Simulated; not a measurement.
# From PBEsol to G0W0: SnC (honeycomb monolayer)

Wanted: the gap of SnC (honeycomb monolayer) with a many-body correction, and the time that it takes.

Main program and level: unnamed code; PBEsol, then G0W0 on it, plane waves, PAW.

## (1) The starting structure

The cell holds 2 atoms: 1 Sn and 1 C. Cell: a = 3.556 Å, b = 3.556 Å, c = 23.200 Å, α = 90.0°, β = 90.0°, γ = 120.0°. Vacuum lies along c.

The structure was relaxed with PBEsol-D3(BJ). The runs that relaxed it are not among those shown. The Coulomb interaction is cut off across the vacuum.

The logs state that the PAW files were generated under PBE.

## (2) Bands along the symmetry lines

Levels along a band path and on the mesh show where this functional puts the band edges.

This step: DFT, PBEsol, plane waves, PAW; PAW set soft_1.

input.yaml

```yaml
crystal:
  lattice:
    - [3.5557480248, 0.0, 0.0]
    - [-1.7778740124, 3.0793681189, 0.0]
    - [0.0, 0.0, 23.2]
  atoms:
    - { symbol: Sn, position: [0.3333333333, 0.6666666667, 0.5] }
    - { symbol: C, position: [0.6666666667, 0.3333333333, 0.5] }
  periodic: [true, true, false]
kpoints:
  mp_grid: { grid: [6, 6, 1] }
  band_path:
    path:
      - [0, 0, 0]
      - [0.5, 0, 0]
      - [0.3333333333333, 0.3333333333333, 0]
      - [0, 0, 0]
    npoints: 10
hamiltonian:
  xc: pbesol
  pseudopotentials: { kind: paw, paw: { folder: soft_1 }, xc_functional: pbe }
scf:
  occupations: { method: fermi_dirac, width: 0.02 }
  n_extra_bands: 4
output:
  eigenvalues: true
  write_density: true
  write_potential: true
  elf: true
  volumetric_format: npy
```

Started as:

```console
dft run input.yaml --threads 4 --pin off --max-ram 17510MiB --backend cpu --events-out ev --progress --plain --runs-dir out
```

Numbers of over 12 decimals in the logs are rounded to 6 here.

Log:

```text
scf.n_extra_bands = 4 over 9 filled bands (N_el = 18.0): the run solves 13 bands
Engine: dft, aarch64-unknown-linux-gnu
Pseudopotentials: kind: paw
Pseudopotential: Sn, paw, valence charge 14, recommended cutoff 420 eV (normal), soft_1/Sn.paw
Pseudopotential: C, paw, valence charge 4, recommended cutoff 420 eV (normal), soft_1/C.paw
Functional definition: PBEsol
  exchange = pbesol_x
  correlation = pbesol_c
Crystal: 2 atoms, lattice volume = 254.027 Å³
Basis set: ecut = 420 eV, 4907 PW (Γ)
Bands: 13, of which v1, the nominal top of the filled ones, is band 9 counted from 1 (8 counted from 0)
Symmetry: 12 space group operations
Space group: P-6m2 (ITA 187), of the structure as read, at distance tolerance 6.3e-5 Å
k-points: 7 of 36 (time reversal used)
Non-local potential: Sn, projectors of the file, l = 0: 2, l = 1: 2, l = 2: 2, l = 3: 1
Non-local potential: C, projectors of the file, l = 0: 2, l = 1: 2, l = 2: 1
PAW form: soft (Blöchl's): semilocal exchange-correlation on the pseudo side does not see the compensation charge
PAW frozen core: Sn, regenerated for the run's functional, and the local potential with it (the file was generated under x = pbe(κ = 0.804, μ = 0.219515), c = pbe(β = 0.066725))
PAW frozen core: C, regenerated for the run's functional, and the local potential with it (the file was generated under x = pbe(κ = 0.804, μ = 0.219515), c = pbe(β = 0.066725))
PAW one-centre angular grid: Sn, 590 points (default); XC on 64 Gauss nodes
PAW one-centre angular grid: C, 110 points (default); XC on 64 Gauss nodes
Initial density: superposition of atomic densities (neutral atoms: chi_scale 0, normalization atom)
Initial wavefunctions: pseudopotential atomic-orbital guess
Functional: x = pbesol(κ = 0.804, μ = 0.123457), c = pbesol(β = 0.046)
SCF iter   1: F=—  HF=-6196.218513 eV  |F-HF|=—  |Δ(HF+E_count)|=         —  Δρ=4.52e-2  dr2=9.25e0  ethr=3.10e-3  ⟨swp⟩=11.9  Hψ=878  notcnv=0
preconditioner: auto → none  [insulator: Δε(μ)=2.291 eV  Ē_g=18.774 eV  σ=0.020 eV  W_gap=1.00  n_scr=12 (ndim 8)  ℏωp=9.9 eV  f_vac=0.771  D(μ)=0.00/eV (n_scr^D=0)  ε∞_Penn≈1.3]
SCF iter   2: F=—  HF=-6194.739313 eV  |F-HF|=—  |Δ(HF+E_count)|=    1.48e0  Δρ=3.39e-2  dr2=3.74e0  ethr=3.10e-3  ⟨swp⟩=5.1  Hψ=347  notcnv=0
SCF iter   3: F=—  HF=-6193.800975 eV  |F-HF|=—  |Δ(HF+E_count)|=   9.38e-1  Δρ=6.50e-3  dr2=7.24e-2  ethr=3.10e-3  ⟨swp⟩=4.1  Hψ=271  notcnv=0
SCF iter   4: F=—  HF=-6193.793619 eV  |F-HF|=—  |Δ(HF+E_count)|=   7.36e-3  Δρ=2.38e-3  dr2=1.33e-2  ethr=4.02e-4  ⟨swp⟩=4.1  Hψ=209  notcnv=0
SCF iter   5: F=—  HF=-6193.789141 eV  |F-HF|=—  |Δ(HF+E_count)|=   4.48e-3  Δρ=7.94e-4  dr2=1.53e-3  ethr=7.41e-5  ⟨swp⟩=3.6  Hψ=200  notcnv=0
SCF iter   6: F=—  HF=-6193.788809 eV  |F-HF|=—  |Δ(HF+E_count)|=   3.33e-4  Δρ=1.14e-4  dr2=2.35e-5  ethr=8.51e-6  ⟨swp⟩=3.1  Hψ=202  notcnv=0
SCF iter   7: F=—  HF=-6193.788804 eV  |F-HF|=—  |Δ(HF+E_count)|=   4.63e-6  Δρ=5.12e-5  dr2=5.59e-6  ethr=1.31e-7  ⟨swp⟩=3.3  Hψ=231  notcnv=0
SCF iter   8: F=—  HF=-6193.788802 eV  |F-HF|=—  |Δ(HF+E_count)|=   2.12e-6  Δρ=1.67e-5  dr2=6.05e-7  ethr=3.11e-8  ⟨swp⟩=2.9  Hψ=174  notcnv=0
SCF iter   9: F=-6193.788802 eV  HF=-6193.788802 eV  |F-HF|=2.14e-8  |Δ(HF+E_count)|=   2.37e-7  Δρ=4.30e-6  dr2=3.51e-8  ethr=5.56e-10  ⟨swp⟩=6.7  Hψ=486  notcnv=0
SCF 1 converged in 9 iterations: F = -6193.788802 eV  dr2 = 3.51e-8
  greatest PAW one-centre occupation: 0.992 electrons in one spin orbital (limit 2), on the Sn atom at site 0 (counted from 0), in its partial waves of l = 2
NSCF: frozen V_eff on 31 k-points
WARN: The output density's exchange-correlation potential varies sharply where the density is thin. Do not read a vacuum level from v_tot or v_xc, or from such a field of the output density. On a cell that repeats whose density bears no net charge and no dipole along the vacuum's axis use v_es (v_loc + v_h of the components); under efield.dipole_correction with no amplitude use v_es + v_field, which holds any externa [...]
SCF converged after 9 iterations
Free energy (F): -6193.788802 eV
Harris-Foulkes:  -6193.788802 eV  (|F-HF|=2.14e-8)
Internal energy: -6193.788802 eV  (E = F + TS)
E sigma→0 (E₀):  -6193.788802 eV
Fermi energy:    -4.027087 eV
--- Per-component energies (eV) ---
  E_band       = -333.490796
  E_kinetic    = 252.455568
  E_local      = -15032.640084  (includes V_loc(G=0)·N_el)
  E_nonlocal   = 170.999781
  E_hartree    = 7372.355086
  E_xc         = -169.468039
  E_vxc        = -135.722509  (∫ρ·V_xc dr)
  E_paw        = -4393.308145  (= ΣΔE_a)
  E_vpaw       = -333.293441  (= ΣTr[D̂ρ^β])
  E_aug_tail   = 0.000322  (compensation charges beyond the density's cutoff)
  E_ewald      = 5605.510768
  E_core_change = 0.305940  (= ΣΔE_core)
  E_smearing   = -0.000000  (= −TS)
  E_closure    = 0.000000  (closes the sum)
  Σ components = -6193.788802   (vs F -6193.788802, Δ=0.00e0)
--- Band table (eV; the first three rows and the last of 7) ---
  k-point 0: bands = [... 5 lower, -17.0771, -7.6958, -5.2198, -5.2198, -3.4537, -0.5281 (-0.5325°), -0.5072, 0.6082]
  k-point 1: bands = [... 5 lower, -16.7155, -7.3637, -7.2827, -5.8387, -2.2308, -0.3495 (-0.3505°), -0.0228, 0.8018]
  k-point 2: bands = [... 5 lower, -15.6725, -10.2559, -6.8075, -6.1621, -1.6973, -1.1998, 0.6754, 1.6387]
  k-point 6: bands = [... 5 lower, -14.1019, -11.8351, -9.3818, -4.6143, -2.5402, 0.7164, 1.7690, 2.7285]
  ° read free of the cell's end (the report's vacuum.weakly_bound_levels)
```

Wall time 2.3 s (4 threads of Arm Neoverse V1, shared host); peak memory 0.48 GiB; 8.1 s of CPU time.

This step gave:

- filled bands: 9
- gap: 1.161 eV
- valence top at: K
- conduction bottom at: Γ
- least direct gap: 1.766 eV
- cell height: 23.2 Å
- thickness between outer atoms: 0 Å
- ionisation potential (top face): 4.614 eV
- electron affinity (top face): 3.454 eV

Over mesh and path the gap is 1.161 eV, from k = (0.333, 0.333, 0.000) to k = Γ. The least direct gap found is 1.766 eV, at k = Γ. The program's warnings for this run: xc potential rough in thin density.

Electronic bands along the path, in eV, zero at the top of the highest nominally filled band:

```csv
point,band 6,band 7,band 8,band 9,band 10,band 11,band 12,band 13
Γ,-12.46,-3.08,-0.61,-0.61,1.16,4.09,4.11,5.22
halfway,-11.66,-4.23,-2.18,-1.74,2.81,4.07,4.88,5.68
M,-10.04,-7.35,-2.60,-0.57,2.24,2.84,6.52,7.45
halfway,-9.83,-7.24,-3.78,-0.35,2.22,4.24,6.69,7.00
K,-9.49,-7.22,-4.77,0.00,2.07,5.33,6.38,7.34
halfway,-11.39,-4.66,-2.53,-1.89,3.52,3.87,5.43,5.92
Γ,-12.46,-3.08,-0.61,-0.61,1.16,4.09,4.11,5.22
```

The electronic bands as a text plot (rows in eV, shown from -8.0 to 5.2 only):

```
    4.9 |+      ++++++               +++   ++++       +++++     +
    4.4 | ++++++++                 ++          +++    ++++++++++
    3.8 |+        ++++            +               ++++          +
    3.3 |             ++       +++                ++++
    2.7 |       +++++++++++++++              +++++    +++++
    2.2 |     ++          +++++++++++++++++++              ++
    1.6 | ++++                                               +++
    1.1 |+                                                      +
    0.5 |
    0.0 |                           *********
   -0.6 |***              **********         **              ****
   -1.1 | ******        **                     ***       *******
   -1.7 |   **  ********                          *******  **
   -2.2 |     **  ********                            ***
   -2.8 |   ******        ******                    **   *******
   -3.3 |***    **              ***               **            *
   -3.9 |                          **          ***    ***
   -4.4 |         **                 ***   ****     **
   -5.0 |           **                  ***
   -5.5 |                                         **
   -6.1 |             **                       ***
   -6.6 |               **                   **
   -7.2 |                 *******************
   -7.7 |
         Γ                   M           K                      Γ
```

Electrostatic potential energy in the ca plane at fractional y = 0.333, with atoms of C within 0.2 Å of it. With pseudopotentials it is smooth inside the atoms' cores, unlike the true potential.

Ten even steps from '0' (-15 eV) to '9' (0 eV), each cell a mean:
```
99999999999999999999753579999999999999999999
99999999999999999999500059999999999999999999
99999999999999999999300029999999999999999999
99999999999999999999400039999999999999999999
99999999999999999999721279999999999999999999
99999999999999999998754578999999999999999999
99999999999999999987520257899999999999999999
99999999999999999987510147899999999999999999
99999999999999999998642468999999999999999999
```
Columns run along c (16.0 Å, from fractional 0.16 to 0.84 of the cell; values clipped at the 3rd and 97th percentile), rows up along a (3.6 Å). Atoms in or near the plane, at fractional coordinates: C at (0.50, 0.67).

ELF in the ca plane at fractional y = 0.333, with atoms of C within 0.2 Å of it. It is the smooth field of the valence electrons, not physical close to the nuclei.

Values, 5 rows by 16 columns, each cell a mean:
```
0.00 0.00 0.00 0.00 0.00 0.04 0.31 0.68 0.71 0.48 0.11 0.01 0.00 0.00 0.00 0.00
0.00 0.00 0.00 0.00 0.00 0.07 0.42 0.67 0.44 0.61 0.16 0.01 0.00 0.00 0.00 0.00
0.00 0.00 0.00 0.00 0.00 0.04 0.32 0.68 0.71 0.50 0.11 0.01 0.00 0.00 0.00 0.00
0.00 0.00 0.00 0.00 0.00 0.02 0.16 0.33 0.34 0.25 0.05 0.00 0.00 0.00 0.00 0.00
0.00 0.00 0.00 0.00 0.00 0.02 0.16 0.32 0.32 0.24 0.05 0.00 0.00 0.00 0.00 0.00
```
Columns run along c (16.0 Å, from fractional 0.16 to 0.84 of the cell), rows up along a (3.6 Å). Atoms in or near the plane, at fractional coordinates: C at (0.50, 0.67).

## (3) The quasiparticle correction

G0W0 replaces the xc potential by a self-energy built once from the orbitals of the start. Levels are corrected in the window of bands that the input names, at points of the mesh.

This step: G0W0 on PBEsol, plane waves, PAW; PAW set soft_1.

input.yaml, the sections that differ from step 2:

```yaml
kpoints:
  mp_grid: { grid: [6, 6, 1] }
scf:
  occupations: { method: fixed }
  convergence: { dr2_threshold: 1.0e-10 }
gw:
  n_empty_bands: 302
  ecut_chi: 65.0
  qp_bands: [v2, c2]
  qp_kpoints: band_edges
  screening: { model: contour_deformation }
# crystal, hamiltonian: as in step 2
# output: removed
```

Log:

```text
[...]
Crystal: 2 atoms, lattice volume = 254.027 Å³
Basis set: ecut = 420 eV, 4907 PW (Γ)
Bands: 13, of which v1, the nominal top of the filled ones, is band 9 counted from 1 (8 counted from 0)
Symmetry: 12 space group operations
[...]
k-points: 7 of 36 (time reversal used)
[...]
SCF iter   1: F=—  HF=-6196.218540 eV  |F-HF|=—  |Δ(HF+E_count)|=         —  Δρ=4.52e-2  dr2=9.25e0  ethr=3.10e-3  ⟨swp⟩=7.6  Hψ=606  notcnv=0  defer=13
[...]
SCF iter  11: F=-6193.788802 eV  HF=-6193.788802 eV  |F-HF|=1.00e-11  |Δ(HF+E_count)|=  1.70e-10  Δρ=6.74e-8  dr2=1.80e-11  ethr=1.00e-12  ⟨swp⟩=11.6  Hψ=576  notcnv=0
SCF 1 converged in 11 iterations: F = -6193.788802 eV  dr2 = 1.80e-11
[...]
NSCF: frozen V_eff on 7 k-points
G₀W₀ screening: q 1/7
[... further progress lines ...]
SCF converged after 11 iterations
Free energy (F): -6193.788802 eV
[...]
Internal energy: -6193.788802 eV  (E = F + TS)
E sigma→0 (E₀):  -6193.788802 eV
Fermi energy:    -4.614515 eV
[...]
--- Band table (eV; the first three rows and the last of 7) ---
  k-point 0: bands = [... 5 lower, -17.0773, -7.6959, -5.2200, -5.2200, -3.4538, -0.5282 (-0.5325°), -0.5073, 0.6081]
  k-point 1: bands = [... 5 lower, -16.7157, -7.3639, -7.2828, -5.8388, -2.2310, -0.3496 (-0.3506°), -0.0229, 0.8018]
  k-point 2: bands = [... 5 lower, -15.6727, -10.2561, -6.8077, -6.1623, -1.6974, -1.2000, 0.6753, 1.6386]
  k-point 6: bands = [... 5 lower, -14.1020, -11.8353, -9.3819, -4.6145, -2.5403, 0.7163, 1.7689, 2.7284]
  ° read free of the cell's end (the report's vacuum.weakly_bound_levels)
--- G₀W₀: contour deformation, 7 samples at zero and on the imaginary axis and 3 off it, 36 q-points, 302 empty bands' worth ---
  eigenvalues of the whole cell's RPA ε∞ on this k-mesh (on a slab, of 1 + 4πα/V) = 1.1182, 3.1883, 3.1883; static W/v taken at q = 0 is 0.542227
  gw.qp_kpoints: band_edges: 6 of 7 stored k-points solved, in 1 pass; an edge of the gap read off the rows below is read off those points alone
    valence top: of the k-points left out ik 5 came nearest to being solved in a further pass, in band 9 (counted from 1, as in the quasiparticle table): it holds the edge there only if its correction is more favourable than any solved in that band by at least 0.607 eV; those differ by 0.232 eV
    conduction bottom: of the k-points left out ik 5 came nearest to being solved in a further pass, in band 10 (counted from 1, as in the quasiparticle table): it holds the edge there only if its correction is more favourable than any solved in that band by at least 1.143 eV; those differ by 0.284 eV
    ik  band        ε_KS         Σx   Σc(E_QP)       V_xc       Z   E_QP_lin       E_QP  E_QP is
     0     8     -5.2200   -18.9266     1.8369   -16.8034  0.7114    -5.5097    -5.5063  root
     0     9     -5.2200   -18.9266     1.8369   -16.8034  0.7114    -5.5097    -5.5063  root
     0    10     -3.4538    -9.8520    -3.2743   -13.8984  0.7304    -2.6516    -2.6817  root
     0    11     -0.5282    -1.8642    -1.8246    -3.8578  0.8286    -0.3584    -0.3592  root
     1     8     -7.2828   -14.5630     2.8097   -11.2431  0.6290    -7.8167    -7.7931  root
     1     9     -5.8388   -18.5714     2.0178   -16.2260  0.7055    -6.1710    -6.1665  root
     1    10     -2.2310    -8.6132    -3.3444   -12.6702  0.7234    -1.4916    -1.5183  root
     1    11     -0.3496    -3.7368    -2.8187    -6.9657  0.7360     0.0655     0.0604  root
     2     8     -6.8077   -18.1971     2.3643   -15.4577  0.6925    -7.1900    -7.1828  root
     2     9     -6.1623   -14.5300     2.1489   -11.8744  0.6712    -6.6864    -6.6689  root
     2    10     -1.6974    -8.8904    -3.8019   -13.4831  0.7230    -0.8706    -0.9066  root
     2    11     -1.2000    -7.0730    -3.6404   -11.3278  0.6972    -0.5601    -0.5856  root
     3     8     -7.2129   -18.0591     2.5138   -15.1566  0.6862    -7.6093    -7.6017  root
     3     9     -5.1872   -14.9998     1.7348   -12.8403  0.6888    -5.6207    -5.6119  root
     3    10     -2.3738    -6.8745    -3.1620   -10.5522  0.7290    -1.8452    -1.8580  root
     3    11     -1.7730    -9.3230    -3.8340   -13.9720  0.7265    -0.9203    -0.9580  root
     4     8     -7.1490   -17.8283     2.3769   -15.0561  0.6863    -7.5527    -7.5443  root
     4     9     -6.5071   -14.5148     2.3464   -11.6502  0.6591    -7.0441    -7.0252  root
     4    10     -1.0956    -7.5029    -3.6724   -11.8619  0.7139    -0.3769    -0.4091  root
     4    11     -0.7459    -6.7165    -3.7960   -11.1304  0.6845    -0.1015    -0.1280  root
     6     8     -9.3819   -17.1110     3.2799   -13.4151  0.6292    -9.8147    -9.7979  root
     6     9     -4.6145   -15.4657     1.5217   -13.6021  0.6914    -4.9614    -4.9563  root
     6    10     -2.5403    -6.9125    -3.2160   -10.6356  0.7306    -2.0210    -2.0333  root
     6    11      0.7163    -8.6829    -4.9480   -14.4767  0.6522     1.6231     1.5621  root
```

It took 82 s on 4 threads; peak memory 2.1 GiB; 5.3 min of CPU time.

Numbers from this step:

```yaml
bands_summed: 311
plane_waves_in_the_screening_matrix: 313
q_points_in_the_mesh: 36
g0w0_gap_over_the_corrected_points: 2.275 eV
k_of_the_valence_top: 0.3333, 0.3333, 0
k_of_the_conduction_bottom: 0, 0, 0
starting_gap_on_the_mesh: 1.161 eV
z_at_the_valence_top: 0.6914
z_at_the_conduction_bottom: 0.7304
least_direct_g0w0_gap_over_the_corrected_points: 2.825 eV
```

Over 6 of 7 irreducible mesh points the G0W0 gap is 2.275 eV, from k = (0.333, 0.333, 0.000) to k = Γ. The PBEsol gap of this run on the mesh is 1.161 eV. The two states that bound the G0W0 gap lie that far apart at the start, so the correction of the gap is 2.275 − 1.161 = +1.114 eV.

Labels follow the order of the start: v1 is the top filled band, c1 the lowest empty one; levels that stay degenerate share a row, the window can cut a multiplet, doubted levels are not marked in this list, bands outside the window were not corrected, and the list may be a part of the corrected levels. Levels before and after the correction, in eV, zero at the valence-band top of each column:

```csv
,conduction bottom,valence top
Kohn-Sham,1.16,0.00
G0W0,2.27,0.00
```

```csv
,level,occupation,energy (eV)
Kohn-Sham,Γ v2-v1,2,-0.605
Kohn-Sham,Γ c1,0,1.161
Kohn-Sham,Γ c2,0,4.086
Kohn-Sham,(0.333 0.333 0) v2,2,-4.767
Kohn-Sham,(0.333 0.333 0) v1,2,0.000
Kohn-Sham,(0.333 0.333 0) c1,0,2.074
Kohn-Sham,(0.333 0.333 0) c2,0,5.331
G0W0,Γ v2-v1,2,-0.550
G0W0,Γ c1,0,2.275
G0W0,Γ c2,0,4.597
G0W0,(0.333 0.333 0) v2,2,-4.842
G0W0,(0.333 0.333 0) v1,2,0.000
G0W0,(0.333 0.333 0) c1,0,2.923
G0W0,(0.333 0.333 0) c2,0,6.518
```

The parts of the quasiparticle energy for the two states that bound the G0W0 gap, in eV on the run's own scale (QP = start + Σx + Σc − Vxc, with Σc at the quasiparticle energy):

```csv
edge,k,band,start,Σx,Σc,Vxc,Z,QP
valence top,"(0.333, 0.333, 0.000)",9,−4.614,−15.466,1.522,−13.602,0.691,−4.956
conduction bottom,Γ,10,−3.454,−9.852,−3.274,−13.898,0.730,−2.682
```

(Part 1 of 2 ends here.)

[Paths, hosts, dates, memory and timing lines, banners, echoed tables and standing remarks are left out of the program output.]

[Logs are printed without paths, hosts, clocks, repeated set-up lines and the standing remarks that a program may print on its own settings, such as how far it seeks lower states.]

[Runs of the session that timed out or met a known fault of the program may be left out.]

[Cells called generated may have been cut or substituted from an entry of the Crystallography Open Database or the Materials Project.]

[Hosts, paths, dates, database ids (printed as entryN), source tags and the programs' standing remarks are cut or masked in the printed files.]
